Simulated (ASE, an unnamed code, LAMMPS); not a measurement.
# Σ7 (111) twist boundary in CsBr (84 atoms): cheaper and dearer calculations compared, part 2 of 3

One fixed geometry of Σ7 (111) twist boundary in CsBr (84 atoms) is solved on a ladder of settings. A setting counts as converged where the r.m.s. difference of forces stays under 1 % of the r.m.s. force.

unnamed code; Kohn-Sham DFT, PBE, PAW (set soft_2), plane waves.

The cell: 42 Cs and 42 Br. The host structure and its lattice constant were typed by rule, without a check against the phase diagram. Only the Γ point is sampled in the main run, in a cell whose shortest periodic width is 14 Å. The levels lack spin–orbit coupling.

So far. Step 4 (Cutoff 600 eV): Forces differ from the reference by 0.032 meV/Å r.m.s., 0.034 % of their size, well within a tolerance of 1 %; the energy by -0.44 meV/atom. It took 2.8 min and 6 cycles; the reference's time can't be set against it, since the two runs asked for unlike analyses.

## (5) Support functions high

With localised support functions most steps grow linearly with size, though the diagonalisation grows faster unless the density matrix is cut; this run measures error and cost at this size.

This step: Kohn-Sham DFT, PBE, PAW (set soft_2), localised support functions (high) (unnamed code).

Input file input.yaml:

```yaml
crystal:
  lattice:
    - [16.05171, 0.0, 0.0]
    - [8.02586, 13.90119, 0.0]
    - [0.0, 0.0, 16.12598]
  atoms:
    [... the 84 atom lines of step 3 ...]
kpoints:
  mp_grid: { grid: [1, 1, 1] }
hamiltonian:
  xc: pbe
scf:
  occupations: { method: gaussian, width: 0.025 }
  eigensolver: { kind: { support_functions: { accuracy: high } } }
  mixing: { beta: 0.4 }
  max_iter: 150
output:
  forces: true
  stress: true
  populations: true
  dos:
    method: { smearing: { sigma: 0.08 } }
    de: 0.1
    projected:
      site_lists:
        Br: [Br]
        Cs: [Cs]
        lower_grain: [0, 1, 2, 3, 4, 5, 6, 7, 8, 9, 10, 11, 12, 13, 14, 15, 16, 17, 18, 19, 20, 21, 22, 23, 24, 25, 26, 27, 28, 29, 30, 31, 32, 33, 34, 35, 36, 37, 38, 39, 40, 41]
        upper_grain: [42, 43, 44, 45, 46, 47, 48, 49, 50, 51, 52, 53, 54, 55, 56, 57, 58, 59, 60, 61, 62, 63, 64, 65, 66, 67, 68, 69, 70, 71, 72, 73, 74, 75, 76, 77, 78, 79, 80, 81, 82, 83]
```

The run is started by

```
$ dft run input.yaml --threads 4 --pin off --max-ram 15872MiB --backend cpu --events-out ev --progress --plain --runs-dir out
```

Numbers of over 12 decimals in the logs are rounded to 6 here.

The log of the run:

```text
Warning: scf.eigensolver.kind.support_functions: disabling space-group detection — the functions' gradient is summed over unrotated k-points, so no spatial operation reduces the k-mesh or symmetrises the density; time reversal is kept, so that k and −k are solved as one point where they differ and the mesh holds both, and exact exchange and, on two spinor components, a DFT+U term hold to it where the run has them: [...]
settings of this run that can trade accuracy for cost: scf.eigensolver.kind.support_functions [...]
[...]
Crystal: 84 atoms, lattice volume = 3598.317 Å³
Basis set: ecut = 420 eV, 70169 PW (Γ), exchange–correlation on 240×240×240 points (8 copies of the dense FFT grid, shifted against one another)
Bands: 404, of which v1, the nominal top of the filled ones, is band 336 counted from 1 (335 counted from 0)
Symmetry: 1 space group operations
k-points: 1
[...]
SCF iter   1: F=—  HF=-355202.493904 eV  |F-HF|=—  |Δ(HF+E_count)|=         —  Δρ=1.80e-2  dr2=3.09e1  ethr=1.00e-1
[...]
SCF iter  19: F=—  HF=-355205.453602 eV  |F-HF|=—  |Δ(HF+E_count)|=   1.86e-4  Δρ=1.44e-6  dr2=1.04e-7  ethr=1.33e-11  κ⁻¹=2.5e-5(r=7)
SCF iter  20: F=-355205.453658 eV  HF=-355205.453658 eV  |F-HF|=3.64e-8  |Δ(HF+E_count)|=   5.63e-5  Δρ=1.59e-6  dr2=1.28e-7  ethr=1.33e-11
SCF 1 converged in 20 iterations: F = -355205.455309 eV  dr2 = 1.28e-7
[...]
output.dos: on the support functions the solved levels are converged up to 3.574 eV from the Fermi level, so that the curves end at 3.032 eV, below the run's highest bands: a larger scf.n_extra_bands or scf.max_iter (beside forces or a stress its default or more) can extend them
SCF converged after 20 iterations
Stability not checked: this state was not tested for a lower state beside it, because the mixer in use, unlike msr1, does not test its closes by its own steps (another_mixer; see scf.mixing.algorithm and scf.lower_state_search)
Free energy (F): -355205.455309 eV
[...]
Internal energy: -355205.455309 eV  (E = F + TS)
E sigma→0 (E₀):  -355205.455309 eV
Fermi energy:    4.636935 eV
[...]
Σ components = -355205.455309   (vs F -355205.455309, Δ=0.00e0)
--- Forces (eV/Å), atoms counted from 1 ---
  atom   1  Cs    -0.11481852     0.08145254    -0.25540198
  atom   2  Br    -0.03688629    -0.05491976    -0.03873572
  atom   3  Cs    -0.04851362    -0.02954501     0.05391084
  atom   4  Br    -0.16897413     0.09376359    -0.02831570
[...]
atom  84  Br     0.06338159     0.06565934     0.15498622
  max |Σ_I F_I| component: 4.18e-4 eV/Å
--- Stress (GPa, compression-positive) ---
        0.577408      -0.000097      -0.000034
       -0.000097       0.573181       0.045412
       -0.000034       0.045412       1.445938
  P = ⅓ Tr σ = 0.8655 GPa (8.655 kbar)
--- Band table (eV) ---
[...]
guard bands above this table: 59 of the run's 404 bands (output.publish_guard_bands: true publishes all)
--- Löwdin populations: 84 sites ---
  site symbol       q [e]
     0     Cs      8.2368
     1     Br      7.6752
     2     Cs      8.2267
[...]
83     Br      7.6752
  spilling = 0.005282 (of n_electrons = 672.000000)
[...]
```

The job ended after 28 min (4 threads of Arm Neoverse N1, shared host; peak memory 12 GiB; 1.9 h of CPU time).

The program notes that the band table was not solved further than the SCF left it and it switched symmetry off.

Keys that differ from the reference: support_functions.accuracy = "high", scf.max_iter = 150 and scf.mixing.beta = 0.4.

Forces differ from the reference by 0.047 meV/Å r.m.s., 0.050 % of their size, well within a tolerance of 1 %; the energy by -0.42 meV/atom. It took 28 min and 20 cycles; the reference's time can't be set against it, since the two runs asked for unlike analyses.

## (6) Functional r2SCAN (500 eV)

The meta-GGA r2SCAN uses the kinetic energy density as well as the density and its gradient. Besides, the cutoff goes from 420 to 500 eV.

This step: Kohn-Sham DFT, r2SCAN, PAW (set soft_2), plane waves (unnamed code).

input.yaml, the sections that differ from step 5:

```yaml
hamiltonian:
  xc: r2scan
scf:
  occupations: { method: gaussian, width: 0.025 }
output:
  forces: true
  stress: true
  populations: true
  dos:
    method: { smearing: { sigma: 0.08 } }
    de: 0.1
    projected:
      site_lists:
        Br: [Br]
        Cs: [Cs]
        lower_grain: [0, 1, 2, 3, 4, 5, 6, 7, 8, 9, 10, 11, 12, 13, 14, 15, 16, 17, 18, 19, 20, 21, 22, 23, 24, 25, 26, 27, 28, 29, 30, 31, 32, 33, 34, 35, 36, 37, 38, 39, 40, 41]
        upper_grain: [42, 43, 44, 45, 46, 47, 48, 49, 50, 51, 52, 53, 54, 55, 56, 57, 58, 59, 60, 61, 62, 63, 64, 65, 66, 67, 68, 69, 70, 71, 72, 73, 74, 75, 76, 77, 78, 79, 80, 81, 82, 83]
  eigenvalues: true
# crystal, kpoints: as in step 5
```

The log of the run:

```text
[...]
Crystal: 84 atoms, lattice volume = 3598.317 Å³
Basis set: ecut = 500 eV, 91469 PW (Γ), exchange–correlation on 480×480×480 points (64 copies of the dense FFT grid, shifted against one another)
Bands: 420, of which v1, the nominal top of the filled ones, is band 336 counted from 1 (335 counted from 0)
Symmetry: 2 space group operations
[...]
k-points: 1
[...]
SCF iter   1: F=—  HF=-356268.679182 eV  |F-HF|=—  |Δ(HF+E_count)|=         —  Δρ=2.69e-3  dr2=4.50e-1  dr2_τ=9.54e-2  ethr=1.77e-3  ⟨swp⟩=10.0  Hψ=2329  notcnv=0  defer=59
[...]
SCF iter   6: F=—  HF=-356269.232884 eV  |F-HF|=—  |Δ(HF+E_count)|=   2.07e-4  Δρ=3.42e-6  dr2=7.20e-7  dr2_τ=3.07e-8  ethr=2.33e-9  ⟨swp⟩=2.0  Hψ=756  notcnv=0  defer=79
SCF iter   7: F=-356269.232885 eV  HF=-356269.232885 eV  |F-HF|=3.00e-8  |Δ(HF+E_count)|=   7.80e-7  Δρ=7.96e-7  dr2=5.19e-8  dr2_τ=1.82e-9  ethr=1.49e-11  ⟨swp⟩=18.0  Hψ=2705  notcnv=0
SCF 1 converged in 7 iterations: F = -356269.232885 eV  dr2 = 5.19e-8
[...]
SCF converged after 7 iterations
Free energy (F): -356269.232885 eV
[...]
Internal energy: -356269.232885 eV  (E = F + TS)
E sigma→0 (E₀):  -356269.232885 eV
Fermi energy:    4.604780 eV
[...]
Σ components = -356269.232885   (vs F -356269.232885, Δ=0.00e0)
--- Forces (eV/Å), atoms counted from 1 ---
  atom   1  Cs    -0.11295763     0.07010051    -0.24771261
  atom   2  Br    -0.01853122    -0.04382981    -0.04621953
  atom   3  Cs    -0.03529394    -0.03746912     0.05786751
  atom   4  Br    -0.16518571     0.09116774    -0.03360553
[...]
atom  84  Br     0.05747408     0.07969272     0.16510530
  max |Σ_I F_I| component: 2.35e-5 eV/Å
--- Stress (GPa, compression-positive) ---
        0.072206      -0.000000       0.000000
       -0.000000       0.065790       0.042795
        0.000000       0.042795       0.955747
  P = ⅓ Tr σ = 0.3646 GPa (3.646 kbar)
--- Band table (eV) ---
[...]
--- Löwdin populations: 84 sites ---
  site symbol       q [e]
     0     Cs      8.2283
     1     Br      7.6946
     2     Cs      8.2162
[...]
83     Br      7.6943
  spilling = 0.004702 (of n_electrons = 672.000000)
```

Wall time 4 min (4 threads); peak memory 9.7 GiB.

Forces differ from the reference by 9.1 meV/Å r.m.s., 9.8 % of their size; the pressure by -0.50 GPa and the gap by +0.60 eV. It took 4 min and 7 cycles; the reference's time can't be set against it, since the two runs asked for unlike analyses.

## (7) Cutoff 300 eV

The basis is cut, and this run measures the price in accuracy. It goes from 420 to 300 eV.

This step: Kohn-Sham DFT, PBE, PAW (set soft_2), plane waves (unnamed code).

Edit input.yaml of step 6 so:

```diff
@@ -10,3 +10,3 @@
 hamiltonian:
-  xc: r2scan
+  xc: pbe
 scf:
@@ -18,3 +18,3 @@
   dos:
-    method: { smearing: { sigma: 0.08 } }
+    method: { smearing: { sigma: 0.1 } }
     de: 0.1
@@ -27 +27,3 @@
   eigenvalues: true
+basis:
+  ecutwfc: "300 eV"
```

The log of the run:

```text
[...]
Warning: basis.ecutwfc = 300 eV is below the records' recommended 420 eV, and the density's cutoff is lower with it unless basis.ecutrho_ratio is high enough to keep the records' density cutoff: compare with a run at a higher cutoff
[...]
Crystal: 84 atoms, lattice volume = 3598.317 Å³
Basis set: ecut = 300 eV, 42465 PW (Γ), exchange–correlation on 192×192×192 points (8 copies of the dense FFT grid, shifted against one another)
Bands: 420, of which v1, the nominal top of the filled ones, is band 336 counted from 1 (335 counted from 0)
Symmetry: 2 space group operations
[...]
k-points: 1
[...]
SCF iter   1: F=—  HF=-355204.226000 eV  |F-HF|=—  |Δ(HF+E_count)|=         —  Δρ=7.75e-4  dr2=2.52e-2  ethr=1.77e-3  ⟨swp⟩=11.0  Hψ=2405  notcnv=0  defer=56
[...]
SCF iter   7: F=-355204.243463 eV  HF=-355204.243463 eV  |F-HF|=6.69e-9  |Δ(HF+E_count)|=   1.63e-7  Δρ=3.94e-7  dr2=1.17e-8  ethr=1.49e-11  ⟨swp⟩=17.0  Hψ=2567  notcnv=0
SCF 1 converged in 7 iterations: F = -355204.243463 eV  dr2 = 1.17e-8
[...]
SCF converged after 7 iterations
Free energy (F): -355204.243463 eV
[...]
Internal energy: -355204.243463 eV  (E = F + TS)
E sigma→0 (E₀):  -355204.243463 eV
Fermi energy:    4.637976 eV
[...]
--- Forces (eV/Å), atoms counted from 1 ---
  atom   1  Cs    -0.11455205     0.08190543    -0.25623414
  atom   2  Br    -0.03705680    -0.05526289    -0.03877055
  atom   3  Cs    -0.04922269    -0.02952409     0.05380746
  atom   4  Br    -0.16921353     0.09397766    -0.02839933
  atom   5  Cs    -0.01814215    -0.18895379    -0.01168464
  atom   6  Br     0.14137346     0.03616006    -0.02095918
  atom   7  Cs    -0.07962630     0.09426034    -0.04846562
  atom   8  Br    -0.07912830    -0.06825404    -0.02784489
  atom   9  Cs    -0.01259908     0.09098852     0.14368758
  atom  10  Br     0.06428438     0.09099600     0.06894898
  atom  11  Cs    -0.07137883    -0.02568919    -0.08212468
  atom  12  Br    -0.10079331     0.08184592    -0.20115657
  atom  13  Cs     0.11674900    -0.05083552     0.10897462
  atom  14  Br    -0.00381705    -0.09636073     0.03127275
[...]
atom  83  Cs    -0.08140792     0.03042814     0.15096130
  atom  84  Br     0.06308743     0.06571015     0.15460060
  max |Σ_I F_I| component: 4.32e-6 eV/Å
--- Stress (GPa, compression-positive) ---
        0.580141      -0.000000       0.000000
       -0.000000       0.575616       0.045352
        0.000000       0.045352       1.447246
  P = ⅓ Tr σ = 0.8677 GPa (8.677 kbar)
--- Band table (eV) ---
[...]
--- Löwdin populations: 84 sites ---
  site symbol       q [e]
     0     Cs      8.2372
     1     Br      7.6751
     2     Cs      8.2270
[...]
83     Br      7.6750
  spilling = 0.005274 (of n_electrons = 672.000000)
```

Elapsed: 65 s, on 4 threads; peak memory 2.8 GiB; 4.2 min of CPU time.

The program notes that the cutoff lies under the one recommended for these potentials.

Forces differ from the reference by 0.24 meV/Å r.m.s., 0.26 % of their size, well within a tolerance of 1 %; the energy by +14 meV/atom. The setting is coarser than the default on purpose.

## (8) K-mesh 2×2×2

Large cells are often run on few k-points; this run checks whether the reference had enough.

Edit input.yaml of step 7 so:

```diff
@@ -8,3 +8,3 @@
 kpoints:
-  mp_grid: { grid: [1, 1, 1] }
+  mp_grid: { grid: [2, 2, 2] }
 hamiltonian:
@@ -18,3 +18,3 @@
   dos:
-    method: { smearing: { sigma: 0.1 } }
+    method: { smearing: { sigma: 0.15 } }
     de: 0.1
@@ -27,3 +27 @@
   eigenvalues: true
-basis:
-  ecutwfc: "300 eV"
```

The log of the run:

```text
[...]
Crystal: 84 atoms, lattice volume = 3598.317 Å³
Basis set: ecut = 420 eV, 70169 PW (Γ), exchange–correlation on 216×216×216 points (8 copies of the dense FFT grid, shifted against one another)
Bands: 420, of which v1, the nominal top of the filled ones, is band 336 counted from 1 (335 counted from 0)
Symmetry: 2 space group operations
[...]
k-points: 6 of 8
[...]
SCF iter   1: F=—  HF=-355205.453479 eV  |F-HF|=—  |Δ(HF+E_count)|=         —  Δρ=4.71e-4  dr2=2.34e-2  ethr=1.77e-3  ⟨swp⟩=11.2  Hψ=14356  notcnv=0  defer=176
[...]
SCF iter   6: F=—  HF=-355205.464585 eV  |F-HF|=—  |Δ(HF+E_count)|=   3.07e-6  Δρ=1.22e-6  dr2=1.10e-7  ethr=3.42e-10  ⟨swp⟩=2.0  Hψ=4136  notcnv=0  defer=471
SCF iter   7: F=-355205.464585 eV  HF=-355205.464585 eV  |F-HF|=5.24e-9  |Δ(HF+E_count)|=   1.31e-7  Δρ=4.01e-7  dr2=1.25e-8  ethr=1.49e-11  ⟨swp⟩=18.5  Hψ=15728  notcnv=0
SCF 1 converged in 7 iterations: F = -355205.464585 eV  dr2 = 1.25e-8
[...]
SCF converged after 7 iterations
Free energy (F): -355205.464585 eV
[...]
Internal energy: -355205.464585 eV  (E = F + TS)
E sigma→0 (E₀):  -355205.464585 eV
Fermi energy:    4.637567 eV
[...]
Σ components = -355205.464585   (vs F -355205.464585, Δ=0.00e0)
--- Forces (eV/Å), atoms counted from 1 ---
  atom   1  Cs    -0.11498511     0.08185472    -0.25417754
  atom   2  Br    -0.03614355    -0.05415362    -0.03925129
  atom   3  Cs    -0.04790033    -0.03069322     0.05335851
  atom   4  Br    -0.16831467     0.09279619    -0.02775634
[...]
atom  84  Br     0.06238846     0.06567623     0.15466005
  max |Σ_I F_I| component: 1.14e-5 eV/Å
--- Stress (GPa, compression-positive) ---
        0.580918      -0.000000       0.000000
       -0.000000       0.575915       0.045107
        0.000000       0.045107       1.424529
  P = ⅓ Tr σ = 0.8605 GPa (8.605 kbar)
--- Band table (eV; the first three rows and the last of 6) ---
[...]
--- Löwdin populations: 84 sites ---
  site symbol       q [e]
     0     Cs      8.2378
     1     Br      7.6745
     2     Cs      8.2275
[...]
83     Br      7.6743
  spilling = 0.005289 (of n_electrons = 672.000000)
```

It took 14 min on 4 threads; peak memory 11 GiB; 54 min of CPU time.

The program notes that it cut back its work space to fit the memory limit.

Forces differ from the reference by 0.61 meV/Å r.m.s., 0.65 % of their size, within a tolerance of 1 %; the energy by -0.53 meV/atom. It took 14 min and 7 cycles; the reference's time can't be set against it, since the two runs asked for unlike analyses.

## (9) Dispersion D3(BJ)+ATM

Semilocal functionals miss long-range dispersion, so a term for it is added. Such a term doesn't depend on the density, so the levels stay.

This step: Kohn-Sham DFT, PBE+D3(BJ) with three-body term, PAW (set soft_2), plane waves (unnamed code).

Edit input.yaml of step 8 so:

```diff
@@ -8,5 +8,6 @@
 kpoints:
-  mp_grid: { grid: [2, 2, 2] }
+  mp_grid: { grid: [1, 1, 1] }
 hamiltonian:
   xc: pbe
+  dispersion: d3bjatm
 scf:
@@ -16,5 +17,5 @@
   stress: true
-  populations: true
+  populations: intrinsic
   dos:
-    method: { smearing: { sigma: 0.15 } }
+    method: { smearing: { sigma: 0.1 } }
     de: 0.1
```

The log of the run:

```text
[...]
Crystal: 84 atoms, lattice volume = 3598.317 Å³
Basis set: ecut = 420 eV, 70169 PW (Γ), exchange–correlation on 216×216×216 points (8 copies of the dense FFT grid, shifted against one another)
Bands: 420, of which v1, the nominal top of the filled ones, is band 336 counted from 1 (335 counted from 0)
Symmetry: 2 space group operations
[...]
k-points: 1
[...]
SCF iter   1: F=—  HF=-355221.793624 eV  |F-HF|=—  |Δ(HF+E_count)|=         —  Δρ=5.05e-4  dr2=2.78e-2  ethr=1.77e-3  ⟨swp⟩=10.0  Hψ=2127  notcnv=0  defer=58
[...]
SCF iter   6: F=—  HF=-355221.810221 eV  |F-HF|=—  |Δ(HF+E_count)|=   4.22e-6  Δρ=1.63e-6  dr2=1.79e-7  ethr=5.88e-10  ⟨swp⟩=2.0  Hψ=635  notcnv=0  defer=78
SCF iter   7: F=-355221.810221 eV  HF=-355221.810221 eV  |F-HF|=1.41e-8  |Δ(HF+E_count)|=   2.00e-7  Δρ=4.97e-7  dr2=1.74e-8  ethr=1.49e-11  ⟨swp⟩=19.0  Hψ=2675  notcnv=0
SCF 1 converged in 7 iterations: F = -355221.810221 eV  dr2 = 1.74e-8
[...]
SCF converged after 7 iterations
Free energy (F): -355221.810221 eV
[...]
Internal energy: -355221.810221 eV  (E = F + TS)
E sigma→0 (E₀):  -355221.810221 eV
Fermi energy:    4.637081 eV
[...]
Σ components = -355221.810221   (vs F -355221.810221, Δ=0.00e0)
--- Forces (eV/Å), atoms counted from 1 ---
  atom   1  Cs    -0.11071527     0.07638882    -0.26494088
  atom   2  Br    -0.02870032    -0.05167144    -0.03988746
  atom   3  Cs    -0.04745021    -0.03234114     0.05168448
  atom   4  Br    -0.16319033     0.08989147    -0.02747373
[...]
atom  84  Br     0.06069407     0.06612328     0.14751508
  max |Σ_I F_I| component: 2.13e-5 eV/Å
--- Stress (GPa, compression-positive) ---
       -0.100505      -0.000000       0.000000
       -0.000000      -0.102421       0.042337
        0.000000       0.042337       0.741235
  P = ⅓ Tr σ = 0.1794 GPa (1.794 kbar)
--- Band table (eV) ---
[...]
--- intrinsic populations: 84 sites ---
  site symbol       q [e]
     0     Cs      8.2269
     1     Br      7.7765
     2     Cs      8.2119
[...]
83     Br      7.7745
  spilling = -0.000000 (of n_electrons = 672.000000)
```

Run time: 99 s. Hardware: 4 threads; peak memory 4.2 GiB.

Forces differ from the reference by 4.7 meV/Å r.m.s., 5.0 % of their size; the pressure by -0.69 GPa.

## (10) Functional RPBE

This functional strengthens the gradient correction of exchange, which tends to weaken binding against PBE.

This step: Kohn-Sham DFT, RPBE, PAW (set soft_2), plane waves (unnamed code).

Edit input.yaml of step 9 so:

```diff
@@ -10,4 +10,3 @@
 hamiltonian:
-  xc: pbe
-  dispersion: d3bjatm
+  xc: rpbe
 scf:
@@ -17,5 +16,5 @@
   stress: true
-  populations: intrinsic
+  populations: true
   dos:
-    method: { smearing: { sigma: 0.1 } }
+    method: { smearing: { sigma: 0.15 } }
     de: 0.1
```

The log of the run:

```text
[...]
Crystal: 84 atoms, lattice volume = 3598.317 Å³
Basis set: ecut = 420 eV, 70169 PW (Γ), exchange–correlation on 216×216×216 points (8 copies of the dense FFT grid, shifted against one another)
Bands: 420, of which v1, the nominal top of the filled ones, is band 336 counted from 1 (335 counted from 0)
Symmetry: 2 space group operations
[...]
k-points: 1
[...]
SCF iter   1: F=—  HF=-355871.222383 eV  |F-HF|=—  |Δ(HF+E_count)|=         —  Δρ=1.80e-3  dr2=1.88e-1  ethr=1.77e-3  ⟨swp⟩=10.0  Hψ=2339  notcnv=0  defer=59
[...]
SCF iter   6: F=—  HF=-355871.196293 eV  |F-HF|=—  |Δ(HF+E_count)|=   2.76e-3  Δρ=3.77e-6  dr2=8.28e-7  ethr=1.21e-9  ⟨swp⟩=3.0  Hψ=678  notcnv=0  defer=79
SCF iter   7: F=-355871.196295 eV  HF=-355871.196295 eV  |F-HF|=5.27e-8  |Δ(HF+E_count)|=   1.77e-6  Δρ=9.73e-7  dr2=5.89e-8  ethr=1.49e-11  ⟨swp⟩=22.0  Hψ=2711  notcnv=0
SCF 1 converged in 7 iterations: F = -355871.196295 eV  dr2 = 5.89e-8
[...]
SCF converged after 7 iterations
Free energy (F): -355871.196295 eV
[...]
Internal energy: -355871.196295 eV  (E = F + TS)
E sigma→0 (E₀):  -355871.196295 eV
Fermi energy:    4.903386 eV
[...]
Σ components = -355871.196295   (vs F -355871.196295, Δ=0.00e0)
--- Forces (eV/Å), atoms counted from 1 ---
  atom   1  Cs    -0.08118155     0.08506927    -0.29996639
  atom   2  Br    -0.03399448    -0.06587948    -0.01623232
  atom   3  Cs    -0.05440610    -0.02214272     0.03947883
  atom   4  Br    -0.17369651     0.12490767    -0.05091843
[...]
atom  84  Br     0.06615918     0.06227653     0.09657720
  max |Σ_I F_I| component: 2.19e-5 eV/Å
--- Stress (GPa, compression-positive) ---
        1.969796      -0.000000       0.000000
       -0.000000       1.959274       0.039215
        0.000000       0.039215       2.762011
  P = ⅓ Tr σ = 2.2304 GPa (22.304 kbar)
--- Band table (eV) ---
[...]
--- Löwdin populations: 84 sites ---
  site symbol       q [e]
     0     Cs      8.2292
     1     Br      7.6897
     2     Cs      8.2187
[...]
83     Br      7.6898
  spilling = 0.004877 (of n_electrons = 672.000000)
```

The job ended after 98 s (4 threads; peak memory 4.2 GiB).

Forces differ from the reference by 27 meV/Å r.m.s., 29 % of their size; the pressure by +1.4 GPa and the gap by +0.25 eV.

(Continued in part 3 of 3.)

[Logs are printed without paths, hosts, clocks, repeated set-up lines and the standing remarks that a program may print on its own settings, such as how far it seeks lower states.]

[Hosts, paths, dates, database ids (printed as entryN), source tags and the programs' standing remarks are cut or masked in the printed files.]
